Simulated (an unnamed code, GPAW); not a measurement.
# A 12-layer slab of Nb(111): converging a work function

Aim: the settings at which the work function of a 12-layer slab of Nb(111) stops moving.

Program: GPAW 26.7.0 and the unnamed code. Level of theory: unnamed-code plane waves; slab in vacuum with a dipole correction, relaxation, in the first sound run; inputs show where later runs differ. Results are calculated unless marked as measured.

This is a report of a sequence of runs, with most program output left out.

## (1) The structure

The cell holds 12 atoms: 12 Nb. Its edges and angles: a = 4.667 Å, b = 4.667 Å, c = 28.479 Å, α = 90.0°, β = 90.0°, γ = 60.0°. Vacuum lies along c.

As a file:

```cif
data_structure
_symmetry_space_group_name_H-M 'P 1'
_symmetry_Int_Tables_number 1
_cell_length_a 4.6669
_cell_length_b 4.6669
_cell_length_c 28.4789
_cell_angle_alpha 90.000
_cell_angle_beta 90.000
_cell_angle_gamma 60.000
_cell_volume 537.17
loop_
_atom_site_label
_atom_site_type_symbol
_atom_site_fract_x
_atom_site_fract_y
_atom_site_fract_z
_atom_site_occupancy
Nb1 Nb 0.33333 0.33333 0.31602 1
Nb2 Nb 0.66667 0.66667 0.34947 1
Nb3 Nb 0.00000 0.00000 0.38292 1
Nb4 Nb 0.33333 0.33333 0.41637 1
Nb5 Nb 0.66667 0.66667 0.44982 1
Nb6 Nb 0.00000 0.00000 0.48327 1
Nb7 Nb 0.33333 0.33333 0.51673 1
Nb8 Nb 0.66667 0.66667 0.55018 1
Nb9 Nb 0.00000 0.00000 0.58363 1
Nb10 Nb 0.33333 0.33333 0.61708 1
Nb11 Nb 0.66667 0.66667 0.65053 1
Nb12 Nb 0.00000 0.00000 0.68398 1
```

## (2) Relaxation

Forces are removed first; all later runs use this geometry. The lowest 5 atoms are held at bulk positions and keep their forces.

The input, input.yaml:

```yaml
crystal:
  lattice:
    - [4.6669047558, 0.0, 0.0]
    - [2.3334523779, 4.0416580756, 0.0]
    - [0.0, 0.0, 28.4789073858]
  atoms:
    - { symbol: Nb, position: [0.3333333333, 0.3333333333, 0.31602336] }
    - { symbol: Nb, position: [0.6666666667, 0.6666666667, 0.3494736581] }
    - { symbol: Nb, position: [0.0, 0.0, 0.3829239563] }
    - { symbol: Nb, position: [0.3333333333, 0.3333333333, 0.4163742545] }
    - { symbol: Nb, position: [0.6666666667, 0.6666666667, 0.4498245527] }
    - { symbol: Nb, position: [0.0, 0.0, 0.4832748509] }
    - { symbol: Nb, position: [0.3333333333, 0.3333333333, 0.5167251491] }
    - { symbol: Nb, position: [0.6666666667, 0.6666666667, 0.5501754473] }
    - { symbol: Nb, position: [0.0, 0.0, 0.5836257455] }
    - { symbol: Nb, position: [0.3333333333, 0.3333333333, 0.6170760437] }
    - { symbol: Nb, position: [0.6666666667, 0.6666666667, 0.6505263419] }
    - { symbol: Nb, position: [0.0, 0.0, 0.68397664] }
kpoints:
  mp_grid: { grid: [8, 8, 1] }
hamiltonian:
  xc: pbe
scf:
  occupations: { method: fermi_dirac, width: 0.1 }
efield:
  axis: 3
  dipole_correction: true
  ramp_width: 0.05
relax:
  f_tol: 0.02
  max_steps: 60
  constraints: [{ sites: [0, 1, 2, 3, 4] }]
output:
  write_potential: true
  write_density: true
  volumetric_format: npy
```

The run is started by

```sh
$ dft run input.yaml --threads 4 --pin off --max-ram 8192MiB --backend cpu --events-out ev --progress --plain --runs-dir out
```

Elapsed: 64 s, on 4 threads of Arm Neoverse V1, shared host; peak memory 1.3 GiB.

Step by step:

| step | energy less that of the first step (eV) | largest force component (eV/Å) |
| --- | --- | --- |
| 1 | 0.0000 | 1.6639 |
| 2 | -0.3021 | 0.3032 |
| 3 | -0.3200 | 0.1562 |
| 4 | -0.3243 | 0.0128 |
| 5 | -0.3243 | 0.0127 |

The run keeps the 6 symmetry operations that it works with, so distortions that break them were not tested.

The atoms that moved most (Å):

| atom | dx | dy | dz | length |
| --- | --- | --- | --- | --- |
| Nb12 | 0.000 | 0.000 | -0.286 | 0.286 |
| Nb10 | 0.000 | 0.000 | 0.104 | 0.104 |
| Nb7 | 0.000 | 0.000 | 0.030 | 0.030 |
| Nb11 | 0.000 | 0.000 | -0.030 | 0.030 |
| Nb6 | 0.000 | 0.000 | 0.025 | 0.025 |
| Nb8 | 0.000 | 0.000 | 0.023 | 0.023 |
| Nb9 | 0.000 | 0.000 | -0.017 | 0.017 |

Final coordinates:

```cif
data_structure
_symmetry_space_group_name_H-M 'P 1'
_symmetry_Int_Tables_number 1
_cell_length_a 4.6669
_cell_length_b 4.6669
_cell_length_c 28.4789
_cell_angle_alpha 90.000
_cell_angle_beta 90.000
_cell_angle_gamma 60.000
_cell_volume 537.17
loop_
_atom_site_label
_atom_site_type_symbol
_atom_site_fract_x
_atom_site_fract_y
_atom_site_fract_z
_atom_site_occupancy
Nb1 Nb 0.33333 0.33333 0.31602 1
Nb2 Nb 0.66667 0.66667 0.34947 1
Nb3 Nb 0.00000 0.00000 0.38292 1
Nb4 Nb 0.33333 0.33333 0.41637 1
Nb5 Nb 0.66667 0.66667 0.44982 1
Nb6 Nb 0.00000 0.00000 0.48414 1
Nb7 Nb 0.33333 0.33333 0.51778 1
Nb8 Nb 0.66667 0.66667 0.55099 1
Nb9 Nb 0.00000 0.00000 0.58302 1
Nb10 Nb 0.33333 0.33333 0.62071 1
Nb11 Nb 0.66667 0.66667 0.64948 1
Nb12 Nb 0.00000 0.00000 0.67394 1
```

This step gave:

- free energy: -54621.7121 eV
- smearing term TS: 0.5440 eV
- symmetry operations: 6
- upper work function: 3.796 eV
- lower work function: 3.425 eV
- dipole along the normal: -0.03867 e·Å
- dipole field: -0.01303 V/Å
- vacuum level above: 8.901 eV
- vacuum level below: 8.530 eV

Electrostatic potential energy of an electron (with the applied field's), less the Fermi level, planar mean against z:

| z (Å) | electrostatic potential energy of an electron (with the applied field's), less the Fermi level, planar mean (eV) |
| --- | --- |
| 0 | 3.61 |
| 1 | 3.42 |
| 2 | 3.42 |
| 3 | 3.42 |
| 4 | 3.42 |
| 5 | 3.42 |
| 6 | 3.39 |
| 7 | 3.14 |
| 8 | 1.01 |
| 9 | -9.03 |
| 10 | -10.8 |
| 11 | -10.8 |
| 12 | -10.8 |
| 13 | -10.7 |
| 14 | -10.8 |
| 15 | -11.1 |
| 16 | -11.4 |
| 17 | -9.77 |
| 18 | -13.0 |
| 19 | -13.5 |
| 20 | -0.624 |
| 21 | 3.32 |
| 22 | 3.74 |
| 23 | 3.79 |
| 24 | 3.80 |
| 25 | 3.80 |
| 26 | 3.80 |
| 27 | 3.80 |
| 28 | 3.74 |

The valence density, planar mean by z:

| z (Å) | valence density, planar mean (e/Å³) |
| --- | --- |
| 4 | 1.2e-5 |
| 5 | 1.0e-4 |
| 6 | 8.4e-4 |
| 7 | 0.00703 |
| 8 | 0.0731 |
| 9 | 0.621 |
| 10 | 0.714 |
| 11 | 0.715 |
| 12 | 0.720 |
| 13 | 0.709 |
| 14 | 0.716 |
| 15 | 0.730 |
| 16 | 0.751 |
| 17 | 0.653 |
| 18 | 0.842 |
| 19 | 0.852 |
| 20 | 0.151 |
| 21 | 0.0123 |
| 22 | 0.00142 |
| 23 | 1.6e-4 |
| 24 | 1.7e-5 |

The relaxation lowered the energy of the cell by 0.324 eV.

## (3) Plane waves, PBE

The work function is the vacuum plateau of the electrostatic potential less the Fermi level; a dipole layer lets the two faces have plateaus of their own.

This step: GPAW, PAW setups; slab in vacuum (GPAW 26.7.0).

The input, run.py:

```python
import json
import numpy as np
from ase import Atoms
from gpaw import GPAW, PW

slab = Atoms(
    ['Nb', 'Nb', 'Nb', 'Nb', 'Nb', 'Nb', 'Nb', 'Nb', 'Nb', 'Nb', 'Nb', 'Nb'],
    positions=[
        [2.33345, 1.34722, 9.00000],
        [4.66690, 2.69444, 9.95263],
        [0.00000, 0.00000, 10.90526],
        [2.33345, 1.34722, 11.85788],
        [4.66690, 2.69444, 12.81051],
        [0.00000, 0.00000, 13.78782],
        [2.33345, 1.34722, 14.74586],
        [4.66690, 2.69444, 15.69146],
        [-0.00000, -0.00000, 16.60367],
        [2.33345, 1.34722, 17.67723],
        [4.66690, 2.69444, 18.49641],
        [-0.00000, -0.00000, 19.19298]],
    cell=[[4.6669, 0.0, 0.0], [2.33345, 4.04166, 0.0], [0.0, 0.0, 28.47891]],
    pbc=[True, True, False])

slab.calc = GPAW(mode=PW(400), xc='PBE', kpts={'size': (8, 8, 1), 'gamma': True},
                 occupations={'name': 'fermi-dirac', 'width': 0.1}, nbands='160%',
                 convergence={'density': 1e-05}, maxiter=200,
                 poissonsolver={'dipolelayer': 'xy'},
                 symmetry={'tolerance': 1e-3}, txt='slab.txt')
result = {}
energy = slab.get_potential_energy()
fermi = slab.calc.get_fermi_level()
v = slab.calc.get_electrostatic_potential().mean((0, 1)) - fermi
n = slab.calc.get_pseudo_density().mean((0, 1))
L = slab.cell[2, 2]
z = np.arange(len(v)) * L / len(v)
low, high = slab.positions[:, 2].min(), slab.positions[:, 2].max()
below, above = np.interp([low - 6.8, high + 6.8], z, v)
slopes = [np.interp(x, z, np.gradient(v, z)) for x in (low - 6.8, high + 6.8)]
eps = np.array([[slab.calc.get_eigenvalues(k, s) for k in range(len(slab.calc.get_ibz_k_points()))]
                for s in range(slab.calc.get_number_of_spins())]) - fermi
top, bottom = eps[eps < 0].max(), eps[eps > 0].min()
dipole = slab.get_dipole_moment()[2]
print(f'energy {energy:.4f} eV, Fermi level {fermi:.4f} eV, dipole {dipole:.5f} e A')
print(f'potential 6.8 A off the faces, from the Fermi level: lower {below:.4f} eV, upper {above:.4f} eV')
print(f'slope of the potential there: lower {slopes[0]:.5f}, upper {slopes[1]:.5f} eV/A')
print(f'nearest levels on the mesh: {top:.4f} and {bottom:.4f} eV')
print('magnetic moment', round(slab.get_magnetic_moment(), 3))
result.update(energy=energy, fermi=fermi, dipole=dipole, below=below, above=above, slopes=slopes, edges=[top, bottom],
              z=z.tolist(), v=v.tolist(), n=n.tolist(), positions=slab.positions.tolist(),
              forces=slab.get_forces(apply_constraint=False).tolist(), moments=slab.get_magnetic_moments().tolist())
json.dump(result, open('result.json', 'w'))
```

The run is started by

```sh
$ OMP_NUM_THREADS=1 OPENBLAS_NUM_THREADS=1 python run.py
```

This step gave:

```
dipole along the normal                    : -0.03871 e·Å
levels nearest the Fermi level on the mesh : -0.03988, 0.01137 eV from the Fermi level
upper work function                        : 3.797 eV
lower work function                        : 3.426 eV
```

The electrostatic potential energy of an electron (without an applied field's), less the Fermi level, planar mean oscillates, so the rows of the table below give means over windows of 0.95 Å about each position, cut where the curve ends. Its maxima inside the range that stand out by 2 % of the span (Å: eV): 10.44: -10.7, 11.39: -10.8, 12.34: -10.7, 13.29: -10.4, 14.24: -10.7, 15.19: -11.0, 16.14: -11.2, 17.09: -9.22. Its minima: 9.91: -12.0, 10.86: -12.0, 11.81: -12.0, 12.76: -11.9, 13.82: -11.9, 14.77: -12.1, 15.72: -12.3, 16.56: -11.7, 18.67: -15.2.

The electrostatic potential energy of an electron (without an applied field's), less the Fermi level, planar mean by z; means over each step:

| z (Å) | electrostatic potential energy of an electron (without an applied field's), less the Fermi level, planar mean (eV) |
| --- | --- |
| 0.47 | 3.46 |
| 1.42 | 3.43 |
| 2.37 | 3.43 |
| 3.32 | 3.43 |
| 4.27 | 3.43 |
| 5.22 | 3.42 |
| 6.17 | 3.37 |
| 7.12 | 2.99 |
| 8.07 | 0.0299 |
| 9.02 | -9.30 |
| 9.97 | -11.4 |
| 10.92 | -11.4 |
| 11.87 | -11.4 |
| 12.82 | -11.2 |
| 13.77 | -11.2 |
| 14.72 | -11.4 |
| 15.67 | -11.7 |
| 16.62 | -10.9 |
| 17.57 | -11.5 |
| 18.52 | -14.6 |
| 19.47 | -8.04 |
| 20.42 | 1.83 |
| 21.37 | 3.55 |
| 22.32 | 3.77 |
| 23.27 | 3.79 |
| 24.22 | 3.80 |
| 25.17 | 3.80 |
| 26.12 | 3.80 |
| 27.07 | 3.80 |
| 28.02 | 3.77 |

The pseudo valence density, planar mean oscillates, so the rows of the table below give means over windows of 1 Å about each position, cut where the curve ends. Its maxima inside the range that stand out by 2 % of the span (Å: e/Å³): 9.1: 0.735, 9.9: 0.814, 11.0: 0.811, 11.8: 0.819, 12.9: 0.809, 13.7: 0.803, 14.8: 0.823, 15.6: 0.817, 16.7: 0.799, 17.7: 0.854, 18.6: 0.922. Its minima: 9.5: 0.599, 10.3: 0.646, 11.4: 0.624, 12.2: 0.645, 13.3: 0.604, 14.3: 0.632, 15.2: 0.635, 16.2: 0.670, 17.1: 0.548, 18.1: 0.779.

Table of pseudo valence density, planar mean by z; means over each step:

z (Å), pseudo valence density, planar mean (e/Å³) and a bar:
```
        4      0.000 
        5      0.000 
        6      0.001 
        7      0.009 
        8      0.105 ####
        9      0.596 ######################
       10      0.714 ##########################
       11      0.721 ##########################
       12      0.721 ##########################
       13      0.708 ##########################
       14      0.718 ##########################
       15      0.729 ###########################
       16      0.741 ###########################
       17      0.671 ########################
       18      0.825 ##############################
       19      0.802 #############################
       20      0.192 #######
       21      0.015 #
       22      0.002 
       23      0.000 
       24      0.000
```

Force by atom:

| atom | x (eV/Å) | y (eV/Å) | z (eV/Å) | size |
| --- | --- | --- | --- | --- |
| Nb1 | 0.00 | 0.00 | 1.78 | 1.78 |
| Nb2 | 0.00 | 0.00 | 0.06 | 0.06 |
| Nb3 | 0.00 | 0.00 | -1.16 | 1.16 |
| Nb4 | 0.00 | 0.00 | -0.48 | 0.48 |
| Nb5 | 0.00 | 0.00 | -0.15 | 0.15 |
| Nb6 | 0.00 | 0.00 | -0.01 | 0.01 |
| Nb7 | 0.00 | 0.00 | 0.01 | 0.01 |
| Nb8 | 0.00 | 0.00 | 0.01 | 0.01 |
| Nb9 | 0.00 | 0.00 | 0.00 | 0.00 |
| Nb10 | 0.00 | 0.00 | -0.02 | 0.02 |
| Nb11 | 0.00 | 0.00 | -0.03 | 0.03 |
| Nb12 | 0.00 | 0.00 | -0.04 | 0.04 |

The potential is flat to 9.0e-5 eV/Å where it is read, so the vacuum is wide enough. The geometry is the other program's minimum; here the largest force on a free atom is 0.042 eV/Å.

## (4) Cutoff 200

The cutoff limits how sharply the smooth valence waves can vary, which tells mostly near the atoms.

Changes to run.py since step 3:

```diff
@@ -23,3 +23,3 @@
 
-slab.calc = GPAW(mode=PW(400), xc='PBE', kpts={'size': (8, 8, 1), 'gamma': True},
+slab.calc = GPAW(mode=PW(200), xc='PBE', kpts={'size': (8, 8, 1), 'gamma': True},
                  occupations={'name': 'fermi-dirac', 'width': 0.1}, nbands='160%',
```

The run finished. A setting was moved off its sound value on purpose, so it serves as a test and not as the result.

The fault put into the input: a cutoff under that of the base run: the energy of the cell lies 5.6 eV from the base value (ecut = 200).

The two runs compared:

| quantity | this run | sound run | difference |
| --- | --- | --- | --- |
| dipole along the normal (e·Å) | -0.038635 | -0.038709 | 7.4e-5 |
| upper work function (eV) | 3.8072 | 3.7967 | 0.0104 |
| lower work function (eV) | 3.4381 | 3.4263 | 0.0119 |

## (5) Cutoff 300

Changes to run.py since step 4:

```diff
@@ -23,3 +23,3 @@
 
-slab.calc = GPAW(mode=PW(200), xc='PBE', kpts={'size': (8, 8, 1), 'gamma': True},
+slab.calc = GPAW(mode=PW(300), xc='PBE', kpts={'size': (8, 8, 1), 'gamma': True},
                  occupations={'name': 'fermi-dirac', 'width': 0.1}, nbands='160%',
```

The run finished. A setting was moved off its sound value on purpose, so it serves as a test and not as the result.

The fault put into the input: a cutoff under that of the base run: the energy of the cell lies 0.92 eV from the base value (ecut = 300).

Side by side:

| quantity | this run | sound run | difference |
| --- | --- | --- | --- |
| dipole along the normal (e·Å) | -0.038805 | -0.038709 | -9.6e-5 |
| upper work function (eV) | 3.8003 | 3.7967 | 0.00358 |
| lower work function (eV) | 3.4289 | 3.4263 | 0.00257 |

## (6) Cutoff 700: ecut = 700

Changes to run.py since step 5:

```diff
@@ -23,3 +23,3 @@
 
-slab.calc = GPAW(mode=PW(300), xc='PBE', kpts={'size': (8, 8, 1), 'gamma': True},
+slab.calc = GPAW(mode=PW(700), xc='PBE', kpts={'size': (8, 8, 1), 'gamma': True},
                  occupations={'name': 'fermi-dirac', 'width': 0.1}, nbands='160%',
```

This step gave:

- dipole along the normal: -0.03875 e·Å
- levels nearest the Fermi level on the mesh: -0.03984, 0.01142 eV from the Fermi level

The electrostatic potential energy of an electron (without an applied field's), less the Fermi level, planar mean oscillates, so the rows of the table below give means over windows of 1 Å about each position, cut where the curve ends. Its maxima inside the range that stand out by 2 % of the span (Å: eV): 10.4: -10.7, 11.4: -10.8, 12.4: -10.7, 13.3: -10.4, 14.2: -10.7, 15.2: -11.0, 16.1: -11.3, 17.1: -9.22. Its minima: 10.0: -12.0, 10.9: -12.0, 11.9: -12.0, 12.9: -11.8, 13.8: -11.9, 14.7: -12.1, 15.7: -12.3, 16.5: -11.8, 18.6: -15.3.

Table of electrostatic potential energy of an electron (without an applied field's), less the Fermi level, planar mean by z; means over each step:

| z (Å) | electrostatic potential energy of an electron (without an applied field's), less the Fermi level, planar mean (eV) |
| --- | --- |
| 0 | 3.50 |
| 1 | 3.43 |
| 2 | 3.43 |
| 3 | 3.43 |
| 4 | 3.42 |
| 5 | 3.42 |
| 6 | 3.38 |
| 7 | 3.09 |
| 8 | 0.480 |
| 9 | -9.04 |
| 10 | -11.3 |
| 11 | -11.4 |
| 12 | -11.4 |
| 13 | -11.2 |
| 14 | -11.3 |
| 15 | -11.5 |
| 16 | -11.7 |
| 17 | -10.4 |
| 18 | -13.3 |
| 19 | -13.3 |
| 20 | -1.24 |
| 21 | 3.23 |
| 22 | 3.73 |
| 23 | 3.79 |
| 24 | 3.80 |
| 25 | 3.80 |
| 26 | 3.80 |
| 27 | 3.80 |
| 28 | 3.77 |

The pseudo valence density, planar mean oscillates, so the rows of the table below give means over windows of 1 Å about each position, cut where the curve ends. Its maxima inside the range that stand out by 2 % of the span (Å: e/Å³): 9.1: 0.725, 9.9: 0.816, 10.9: 0.821, 11.9: 0.822, 12.9: 0.812, 13.8: 0.812, 14.8: 0.816, 15.6: 0.821, 16.6: 0.813, 17.7: 0.853, 18.6: 0.923. Its minima: 9.4: 0.596, 10.4: 0.631, 11.4: 0.624, 12.4: 0.627, 13.3: 0.609, 14.3: 0.626, 15.3: 0.646, 16.1: 0.656, 17.1: 0.549, 18.1: 0.769.

The pseudo valence density, planar mean by z; means over each step:

| z (Å) | pseudo valence density, planar mean (e/Å³) |
| --- | --- |
| 4 | 1.4e-5 |
| 5 | 1.2e-4 |
| 6 | 0.00101 |
| 7 | 0.00851 |
| 8 | 0.102 |
| 9 | 0.599 |
| 10 | 0.714 |
| 11 | 0.719 |
| 12 | 0.720 |
| 13 | 0.710 |
| 14 | 0.716 |
| 15 | 0.729 |
| 16 | 0.744 |
| 17 | 0.671 |
| 18 | 0.824 |
| 19 | 0.808 |
| 20 | 0.187 |
| 21 | 0.0149 |
| 22 | 0.00172 |
| 23 | 1.9e-4 |
| 24 | 2.1e-5 |

Force by atom:

| atom | x (eV/Å) | y (eV/Å) | z (eV/Å) | size |
| --- | --- | --- | --- | --- |
| Nb1 | 0.00 | 0.00 | 1.78 | 1.78 |
| Nb2 | 0.00 | 0.00 | 0.07 | 0.07 |
| Nb3 | 0.00 | 0.00 | -1.16 | 1.16 |
| Nb4 | 0.00 | 0.00 | -0.47 | 0.47 |
| Nb5 | 0.00 | 0.00 | -0.15 | 0.15 |
| Nb6 | 0.00 | 0.00 | -0.01 | 0.01 |
| Nb7 | 0.00 | 0.00 | 0.01 | 0.01 |
| Nb8 | 0.00 | 0.00 | 0.01 | 0.01 |
| Nb9 | 0.00 | 0.00 | 0.00 | 0.00 |
| Nb10 | 0.00 | 0.00 | -0.02 | 0.02 |
| Nb11 | 0.00 | 0.00 | -0.03 | 0.03 |
| Nb12 | 0.00 | 0.00 | -0.04 | 0.04 |

The upper face's work function is 3.797 eV, against 3.797 eV in the first plane-wave PBE run at this geometry.

## (7) K mesh 3×3

The mesh in the plane samples the bands: a metal's Fermi level needs it dense, and band edges must lie on it.

Changes to run.py since step 6:

```diff
@@ -23,3 +23,3 @@
 
-slab.calc = GPAW(mode=PW(700), xc='PBE', kpts={'size': (8, 8, 1), 'gamma': True},
+slab.calc = GPAW(mode=PW(400), xc='PBE', kpts={'size': (3, 3, 1), 'gamma': True},
                  occupations={'name': 'fermi-dirac', 'width': 0.1}, nbands='160%',
```

The run finished with changed settings (kpts = [3, 3]); it serves as a test.

The two runs compared:

| quantity | this run | sound run | difference |
| --- | --- | --- | --- |
| dipole along the normal (e·Å) | -0.041571 | -0.038709 | -0.00286 |
| upper work function (eV) | 3.8346 | 3.7967 | 0.0379 |
| lower work function (eV) | 3.4367 | 3.4263 | 0.0104 |

The two runs differ clearly in the dipole along the normal: -0.0416 e·Å against -0.0387 e·Å.

## (8) K mesh 5×5

Changes to run.py since step 7:

```diff
@@ -23,3 +23,3 @@
 
-slab.calc = GPAW(mode=PW(400), xc='PBE', kpts={'size': (3, 3, 1), 'gamma': True},
+slab.calc = GPAW(mode=PW(400), xc='PBE', kpts={'size': (5, 5, 1), 'gamma': True},
                  occupations={'name': 'fermi-dirac', 'width': 0.1}, nbands='160%',
```

The run finished with changed settings (kpts = [5, 5]); it serves as a test.

Side by side:

| quantity | this run | sound run | difference |
| --- | --- | --- | --- |
| dipole along the normal (e·Å) | -0.039375 | -0.038709 | -6.7e-4 |
| upper work function (eV) | 3.8073 | 3.7967 | 0.0106 |
| lower work function (eV) | 3.4305 | 3.4263 | 0.00418 |

(Part 1 of 2 ends here.)

[Logs are printed without paths, hosts, clocks, repeated set-up lines and the standing remarks that a program may print on its own settings, such as how far it seeks lower states.]

[Hosts, paths, dates, database ids (printed as entryN), source tags and the programs' standing remarks are cut or masked in the printed files.]
